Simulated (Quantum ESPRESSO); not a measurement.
# Al(110), 5 layers against a metal electrode, stepped through the charge of the slab, part 2 of 4

Wanted: a table for Al(110), 5 layers against a metal electrode against the charge of the slab, and what can be fitted to it.

Quantum ESPRESSO 7.5; plane-wave DFT, PBE, GBRV ultrasoft pseudopotentials.

So far. Step 2 (Relaxing cell and ions of the reference):  The last row is no step: it is a fresh SCF in the final cell with a new plane-wave basis, +0 meV from the row before.

## (3) Relaxing the ions of the reference

What the set-up leaves free in this member is relaxed.

System of this step: Al(110), 5 layers. The cell holds 5 atoms: 5 Al. Its edges and angles: a = 4.040 Å, b = 2.856 Å, c = 20.674 Å, α = 90.0°, β = 90.0°, γ = 90.0°. It derives from Al. Vacuum lies along c.

File ref.relax.in:

```
&control
  prefix = 'ref.relax'
  outdir = './out'
  pseudo_dir = './pseudo'
  nstep = 40
  forc_conv_thr = 0.001
  calculation = 'relax'
/
&system
  ibrav = 0
  nat = 5
  ntyp = 1
  ecutwfc = 40
  ecutrho = 200
  occupations = 'smearing'
  smearing = 'mv'
  degauss = 0.02
/
&electrons
  conv_thr = 1e-08
  mixing_beta = 0.4
  electron_maxstep = 120
  mixing_mode = 'local-TF'
/
&ions
/
ATOMIC_SPECIES
  Al  26.9815  al_pbe_v1.uspp.F.UPF
CELL_PARAMETERS angstrom
  4.03954985400000 0.00000000000000 0.00000000000000
  0.00000000000000 2.85639309470453 0.00000000000000
  0.00000000000000 0.00000000000000 20.67408194496461
ATOMIC_POSITIONS crystal
  Al  0.000000000000 0.000000000000 0.361837004308
  Al  0.500000000000 0.500000000000 0.430918502154
  Al  0.000000000000 0.000000000000 0.500000000000 0 0 0
  Al  0.500000000000 0.500000000000 0.569081497846
  Al  0.000000000000 0.000000000000 0.638162995692
K_POINTS automatic
  8 10 1 0 0 0
```

Launch:

```console
OMP_NUM_THREADS=1 mpirun -n 2 pw.x -nk 2 -in ref.relax.in > ref.relax.out
```

Log:

```text
[banner, memory and clock lines left out]
Program PWSCF v.7.5 starts

          URL

     Message from routine setup:
     using ibrav=0 with symmetry is DISCOURAGED, use correct ibrav instead

     G-vector sticks info

     bravais-lattice index     =            0
     lattice parameter (alat)  =       7.6336  a.u.
     unit-cell volume          =    1609.8069 (a.u.)^3
     number of atoms/cell      =            5
     number of atomic types    =            1
     number of electrons       =        15.00
     number of Kohn-Sham states=           12
     kinetic-energy cutoff     =      40.0000  Ry
     charge density cutoff     =     200.0000  Ry
     scf convergence threshold =      1.0E-08
     mixing beta               =       0.4000
     number of iterations used =            8  local-TF  mixing
     energy convergence thresh.=      1.0E-04
     force convergence thresh. =      1.0E-03
     Exchange-correlation= SLA  PW   PBE  PBE
                           (   1   4   3   4   0   0   0)
     nstep                     =           40

     celldm(1)=   7.633643  celldm(2)=   0.000000  celldm(3)=   0.000000
     celldm(4)=   0.000000  celldm(5)=   0.000000  celldm(6)=   0.000000

     crystal axes: (cart. coord. in units of alat)
               a(1) = (   1.000000   0.000000   0.000000 )
               a(2) = (   0.000000   0.707107   0.000000 )
               a(3) = (   0.000000   0.000000   5.117917 )

     reciprocal axes: (cart. coord. in units 2 pi/alat)
               b(1) = (  1.000000  0.000000  0.000000 )
               b(2) = (  0.000000  1.414214  0.000000 )
               b(3) = (  0.000000  0.000000  0.195392 )

     PseudoPot. # 1 for Al read from file:
     ./pseudo/al_pbe_v1.uspp.F.UPF
     Pseudo is Ultrasoft + core correction, Zval =  3.0
     Generated by new atomic code, or converted to UPF format
     Using radial grid of  893 points,  3 beta functions with:
                l(1) =   0
                l(2) =   1
                l(3) =   2
     Q(r) pseudized with  8 coefficients,  rinner =    0.900   0.900   0.900
                                                       0.900   0.900

     atomic species   valence    mass     pseudopotential
     Al                3.00    26.98150     Al( 1.00)

      8 Sym. Ops., with inversion, found

   Cartesian axes

     site n.     atom                  positions (alat units)
         1        Al     tau(   1) = (   0.0000000   0.0000000   1.8518519  )
         2        Al     tau(   2) = (   0.5000000   0.3535534   2.2054052  )
         3        Al     tau(   3) = (   0.0000000   0.0000000   2.5589586  )
         4        Al     tau(   4) = (   0.5000000   0.3535534   2.9125120  )
         5        Al     tau(   5) = (   0.0000000   0.0000000   3.2660654  )

     number of k points=    30  Marzari-Vanderbilt smearing, width (Ry)=  0.0200
                       cart. coord. in units 2pi/alat
        k(    1) = (   0.0000000   0.0000000   0.0000000), wk =   0.0250000
        k(    2) = (   0.0000000   0.1414214   0.0000000), wk =   0.0500000
        k(    3) = (   0.0000000   0.2828427   0.0000000), wk =   0.0500000
        k(    4) = (   0.0000000   0.4242641   0.0000000), wk =   0.0500000
        k(    5) = (   0.0000000   0.5656854   0.0000000), wk =   0.0500000
        k(    6) = (   0.0000000  -0.7071068   0.0000000), wk =   0.0250000
        k(    7) = (   0.1250000   0.0000000   0.0000000), wk =   0.0500000
        k(    8) = (   0.1250000   0.1414214   0.0000000), wk =   0.1000000
        k(    9) = (   0.1250000   0.2828427   0.0000000), wk =   0.1000000
        k(   10) = (   0.1250000   0.4242641   0.0000000), wk =   0.1000000
        k(   11) = (   0.1250000   0.5656854   0.0000000), wk =   0.1000000
        k(   12) = (   0.1250000  -0.7071068   0.0000000), wk =   0.0500000
        k(   13) = (   0.2500000   0.0000000   0.0000000), wk =   0.0500000
        k(   14) = (   0.2500000   0.1414214   0.0000000), wk =   0.1000000
        k(   15) = (   0.2500000   0.2828427   0.0000000), wk =   0.1000000
        k(   16) = (   0.2500000   0.4242641   0.0000000), wk =   0.1000000
        k(   17) = (   0.2500000   0.5656854   0.0000000), wk =   0.1000000
        k(   18) = (   0.2500000  -0.7071068   0.0000000), wk =   0.0500000
        k(   19) = (   0.3750000   0.0000000   0.0000000), wk =   0.0500000
        k(   20) = (   0.3750000   0.1414214   0.0000000), wk =   0.1000000
        k(   21) = (   0.3750000   0.2828427   0.0000000), wk =   0.1000000
        k(   22) = (   0.3750000   0.4242641   0.0000000), wk =   0.1000000
        k(   23) = (   0.3750000   0.5656854   0.0000000), wk =   0.1000000
        k(   24) = (   0.3750000  -0.7071068   0.0000000), wk =   0.0500000
        k(   25) = (  -0.5000000   0.0000000   0.0000000), wk =   0.0250000
        k(   26) = (  -0.5000000   0.1414214   0.0000000), wk =   0.0500000
        k(   27) = (  -0.5000000   0.2828427   0.0000000), wk =   0.0500000
        k(   28) = (  -0.5000000   0.4242641   0.0000000), wk =   0.0500000
        k(   29) = (  -0.5000000   0.5656854   0.0000000), wk =   0.0500000
        k(   30) = (  -0.5000000  -0.7071068   0.0000000), wk =   0.0250000

     Dense  grid:    76777 G-vectors     FFT dimensions: (  36,  25, 180)

     Smooth grid:    54995 G-vectors     FFT dimensions: (  32,  24, 160)

     Initial potential from superposition of free atoms

     starting charge      14.9877, renormalised to      15.0000

     negative rho (up, down):  1.800E-04 0.000E+00
     Starting wfcs are   20 randomized atomic wfcs

     per-process dynamical memory:    63.7 Mb

     Self-consistent Calculation

     iteration #  1     ecut=    40.00 Ry     beta= 0.40
     Davidson diagonalization with overlap
     ethr =  1.00E-02,  avg # of iterations =  2.9

     negative rho (up, down):  2.571E-06 0.000E+00

     total energy              =     -33.46257541 Ry
     estimated scf accuracy    <       0.39937234 Ry

     iteration #  2     ecut=    40.00 Ry     beta= 0.40
     Davidson diagonalization with overlap
     ethr =  2.66E-03,  avg # of iterations =  1.0

     negative rho (up, down):  2.670E-04 0.000E+00

     total energy              =     -33.41204765 Ry
     estimated scf accuracy    <       0.22688247 Ry

     iteration #  3     ecut=    40.00 Ry     beta= 0.40
     Davidson diagonalization with overlap
     ethr =  1.51E-03,  avg # of iterations =  1.6

     total energy              =     -33.43691184 Ry
     estimated scf accuracy    <       0.01186981 Ry

     iteration #  4     ecut=    40.00 Ry     beta= 0.40
     Davidson diagonalization with overlap
[...]
-8.8433  -7.1855  -4.5216  -1.8833  -1.7773  -0.7734  -0.1092   0.7598
     0.7942   1.0480   2.4353   2.4569

          k = 0.0000 0.5657 0.0000 (  6829 PWs)   bands (ev):

    -7.5946  -5.9545  -4.1066  -3.2799  -2.4992  -0.3773   0.1932   0.3997
     1.9233   1.9590   2.3260   3.0282

          k = 0.0000-0.7071 0.0000 (  6838 PWs)   bands (ev):

    -6.0781  -5.9300  -4.6028  -4.1323  -2.0696  -1.3284   0.7601   1.5619
     1.8311   1.9848   3.2407   3.2807

          k = 0.1250 0.0000 0.0000 (  6927 PWs)   bands (ev):

   -10.3237  -8.6542  -5.9780  -3.7092  -3.1758  -2.0315  -0.5541   0.7499
     0.9548   2.1345   2.6136   3.7292

          k = 0.1250 0.1414 0.0000 (  6925 PWs)   bands (ev):

   -10.1429  -8.4748  -5.8006  -3.5370  -3.0029  -1.8616  -0.3932   0.9097
     1.1224   2.3026   2.7458   3.6083

          k = 0.1250 0.2828 0.0000 (  6900 PWs)   bands (ev):

    -9.6016  -7.9380  -5.2702  -3.0228  -2.4907  -1.3537  -0.0167   0.9275
     1.5335   1.6584   2.3028   2.8380

          k = 0.1250 0.4243 0.0000 (  6857 PWs)   bands (ev):

    -8.7037  -7.0489  -4.3952  -2.2220  -1.7024  -1.6595  -0.5298   0.0825
     1.0398   2.0996   2.3820   2.9236

          k = 0.1250 0.5657 0.0000 (  6840 PWs)   bands (ev):

    -7.4562  -5.8191  -3.9725  -3.1578  -2.3754  -0.9479  -0.2804   0.3151
     0.6701   2.2280   2.4182   3.1023

          k = 0.1250-0.7071 0.0000 (  6836 PWs)   bands (ev):

    -5.9407  -5.7937  -4.4677  -4.0018  -1.9525  -1.1989   0.4727   0.6719
     0.8606   1.6161   1.8789   2.5612

          k = 0.2500 0.0000 0.0000 (  6893 PWs)   bands (ev):

    -9.9020  -8.2425  -5.7130  -5.3067  -3.8764  -2.6582  -1.3130   0.3664
     1.8539   2.9817   3.2905   4.3107

          k = 0.2500 0.1414 0.0000 (  6906 PWs)   bands (ev):

    -9.7216  -8.0635  -5.5365  -5.1310  -3.7025  -2.4870  -1.1443   0.5253
     2.0193   3.1355   3.4041   4.0397

          k = 0.2500 0.2828 0.0000 (  6884 PWs)   bands (ev):

    -9.1817  -7.5283  -5.0086  -4.6061  -3.1845  -1.9773  -0.6495   0.8221
     1.5094   2.4481   2.8600   3.8063

          k = 0.2500 0.4243 0.0000 (  6878 PWs)   bands (ev):

    -8.2861  -6.6417  -4.1345  -3.7445  -2.3427  -1.3141  -1.1658   0.2486
     0.4418   1.7903   2.7976   3.3241

          k = 0.2500 0.5657 0.0000 (  6846 PWs)   bands (ev):

    -7.0420  -5.4154  -3.5808  -2.9281  -2.4672  -2.0456  -0.9889   0.1408
     0.5492   0.8370   1.4886   2.3197

          k = 0.2500-0.7071 0.0000 (  6846 PWs)   bands (ev):

    -5.5294  -5.3868  -4.0632  -3.6173  -1.6615  -1.2557  -0.9177  -0.7463
     0.1627   0.7984   1.2634   2.1433

          k = 0.3750 0.0000 0.0000 (  6888 PWs)   bands (ev):

    -9.2038  -7.5711  -6.9735  -5.2877  -4.9241  -2.5759  -2.1951   0.7163
     0.7401   3.4809   3.7805   5.0550

          k = 0.3750 0.1414 0.0000 (  6873 PWs)   bands (ev):

    -9.0241  -7.3930  -6.7965  -5.1120  -4.7473  -2.4047  -2.0246   0.8853
     0.8980   3.6244   3.9126   4.6236

          k = 0.3750 0.2828 0.0000 (  6869 PWs)   bands (ev):

    -8.4866  -6.8602  -6.2667  -4.5874  -4.2192  -1.8941  -1.5177   1.2470
     1.3843   2.0809   3.3351   3.8082

          k = 0.3750 0.4243 0.0000 (  6876 PWs)   bands (ev):

    -7.5949  -5.9778  -5.3887  -3.7226  -3.3504  -1.0946  -0.7170  -0.5863
     1.0487   1.4894   2.1497   2.1825

          k = 0.3750 0.5657 0.0000 (  6864 PWs)   bands (ev):

    -6.3564  -4.7573  -4.1790  -2.8757  -2.5672  -2.1218  -1.2547  -0.7375
     0.1904   0.6031   1.0008   1.3511

          k = 0.3750-0.7071 0.0000 (  6830 PWs)   bands (ev):

    -4.8464  -4.7208  -3.3920  -3.0200  -2.6850  -2.5043  -1.2597  -0.9642
    -0.5104  -0.1323   1.5407   1.7381

          k =-0.5000 0.0000 0.0000 (  6896 PWs)   bands (ev):

    -8.3502  -8.0899  -6.8862  -6.2309  -4.3925  -3.3514  -1.8678   0.1447
     1.0335   3.2149   3.9601   5.1629

          k =-0.5000 0.1414 0.0000 (  6880 PWs)   bands (ev):

    -8.1717  -7.9114  -6.7092  -6.0538  -4.2148  -3.1805  -1.6981   0.3150
     1.1915   3.3575   4.0895   5.3344

          k =-0.5000 0.2828 0.0000 (  6884 PWs)   bands (ev):

    -7.6372  -7.3774  -6.1796  -5.5247  -3.6849  -2.6695  -1.1936   0.8182
     1.5990   2.7790   2.8391   3.8097

          k =-0.5000 0.4243 0.0000 (  6894 PWs)   bands (ev):

    -6.7504  -6.4924  -5.3014  -4.6521  -2.8140  -1.8327  -0.3916   0.1332
     0.4810   1.5309   1.6295   2.4584

          k =-0.5000 0.5657 0.0000 (  6860 PWs)   bands (ev):

    -5.5179  -5.2669  -4.0819  -3.4657  -2.0581  -1.8192  -1.6257  -0.7215
    -0.5276   0.1515   0.9600   1.8342

          k =-0.5000-0.7071 0.0000 (  6840 PWs)   bands (ev):

    -4.0192  -3.9180  -3.8730  -3.4505  -2.5459  -2.5243  -2.3835  -1.2331
    -0.5641   0.5482   0.8767   1.0454

     the Fermi energy is     0.2368 ev

!    total energy              =     -33.43678186 Ry
     estimated scf accuracy    <          3.3E-11 Ry
     smearing contrib. (-TS)   =      -0.00147004 Ry
     internal energy E=F+TS    =     -33.43531182 Ry

     The total energy is F=E-TS. E is the sum of the following terms:
     one-electron contribution =    -175.35138232 Ry
     hartree contribution      =      90.87671674 Ry
     xc contribution           =     -21.17596513 Ry
     ewald contribution        =      72.21531889 Ry

     convergence has been achieved in   7 iterations

     negative rho (up, down):  2.002E-04 0.000E+00

     Forces acting on atoms (cartesian axes, Ry/au):

     atom    1 type  1   force =     0.00000000    0.00000000    0.00045377
     atom    2 type  1   force =     0.00000000    0.00000000    0.00107384
     atom    3 type  1   force =     0.00000000    0.00000000    0.00000000
     atom    4 type  1   force =     0.00000000    0.00000000   -0.00107384
     atom    5 type  1   force =     0.00000000    0.00000000   -0.00045377

     Total force =     0.001649     Total SCF correction =     0.000006
     Energy error            =      1.5E-05 Ry
     Gradient error          =      1.1E-03 Ry/Bohr

     number of scf cycles    =  10
     number of bfgs steps    =   9

     energy             old  =     -33.4367668458 Ry
     energy             new  =     -33.4367818608 Ry

     CASE: energy            _new < energy            _old

     new trust radius        =       0.0069938203 bohr
     new conv_thr            =            1.0E-10 Ry

ATOMIC_POSITIONS (crystal)
Al               0.0000000000        0.0000000000        0.3645992774
Al               0.5000000000        0.5000000000        0.4295451140
Al               0.0000000000        0.0000000000        0.5000000000    0   0   0
Al               0.5000000000        0.5000000000        0.5704548860
Al               0.0000000000        0.0000000000        0.6354007226

     XML data file
     NEW-OLD atomic charge density approx. for the potential

     negative rho (up, down):  1.932E-04 0.000E+00

     per-process dynamical memory:   103.5 Mb

     Self-consistent Calculation

     iteration #  1     ecut=    40.00 Ry     beta= 0.40
     Davidson diagonalization with overlap
     ethr =  1.00E-06,  avg # of iterations =  2.4

     Threshold (ethr) on eigenvalues was too large:
     Diagonalizing with lowered threshold

     Davidson diagonalization with overlap
     ethr =  3.12E-08,  avg # of iterations =  3.6

     negative rho (up, down):  1.947E-04 0.000E+00

     total energy              =     -33.43679794 Ry
     estimated scf accuracy    <       0.00001315 Ry

     iteration #  2     ecut=    40.00 Ry     beta= 0.40
     Davidson diagonalization with overlap
     ethr =  8.76E-08,  avg # of iterations =  1.0

     negative rho (up, down):  1.966E-04 0.000E+00

     total energy              =     -33.43679663 Ry
     estimated scf accuracy    <       0.00000594 Ry

     iteration #  3     ecut=    40.00 Ry     beta= 0.40
     Davidson diagonalization with overlap
     ethr =  3.96E-08,  avg # of iterations =  1.8

     negative rho (up, down):  1.964E-04 0.000E+00

     total energy              =     -33.43679745 Ry
     estimated scf accuracy    <       0.00000013 Ry

     iteration #  4
```

It took 3.2 min on 2 MPI ranks of Arm Neoverse V2, shared host; peak memory 0.28 GiB.

Relaxation path:

| step | energy less that of the first step (eV) | largest force (eV/Å) |
| --- | --- | --- |
| 1 | 0.0000 | 0.1903 |
| 2 | -0.0026 | 0.1768 |
| 3 | -0.0051 | 0.1620 |
| 4 | -0.0082 | 0.1399 |
| 5 | -0.0117 | 0.1068 |
| 6 | -0.0146 | 0.0567 |
| 7 | -0.0151 | 0.0367 |
| 8 | -0.0152 | 0.0370 |
| 9 | -0.0154 | 0.0346 |
| 10 | -0.0156 | 0.0276 |
| 11 | -0.0158 | 0.0146 |

The atoms that moved most (Å):

| atom | dx | dy | dz | length |
| --- | --- | --- | --- | --- |
| Al1 | 0.000 | 0.000 | 0.057 | 0.057 |
| Al5 | 0.000 | 0.000 | -0.057 | 0.057 |
| Al2 | 0.000 | 0.000 | -0.028 | 0.028 |
| Al4 | 0.000 | 0.000 | 0.028 | 0.028 |

The relaxed structure:

```cif
data_structure
_symmetry_space_group_name_H-M 'P 1'
_symmetry_Int_Tables_number 1
_cell_length_a 4.0395
_cell_length_b 2.8564
_cell_length_c 20.6741
_cell_angle_alpha 90.000
_cell_angle_beta 90.000
_cell_angle_gamma 90.000
_cell_volume 238.55
loop_
_atom_site_label
_atom_site_type_symbol
_atom_site_fract_x
_atom_site_fract_y
_atom_site_fract_z
_atom_site_occupancy
Al1 Al 0.00000 0.00000 0.36460 1
Al2 Al 0.50000 0.50000 0.42955 1
Al3 Al 0.00000 0.00000 0.50000 1
Al4 Al 0.50000 0.50000 0.57045 1
Al5 Al 0.00000 0.00000 0.63540 1
```

The relaxation lowers the energy by 3 meV an atom. On the free atoms the largest force ends at 0.015 eV/Å.

This step gave:

```
free energy  : -454.9308 eV
Fermi energy : 0.2356 eV
```

[end of part 2 of 4]

[Logs are printed without paths, hosts, clocks, repeated set-up lines and the standing remarks that a program may print on its own settings, such as how far it seeks lower states.]

[Hosts, paths, dates, database ids (printed as entryN), source tags and the programs' standing remarks are cut or masked in the printed files.]

[Maps of the electrostatic potential energy from the unnamed code leave out the sawtooth potential of an applied field or a dipole correction, so their vacuum need not be flat; planar profiles and work functions include it.]
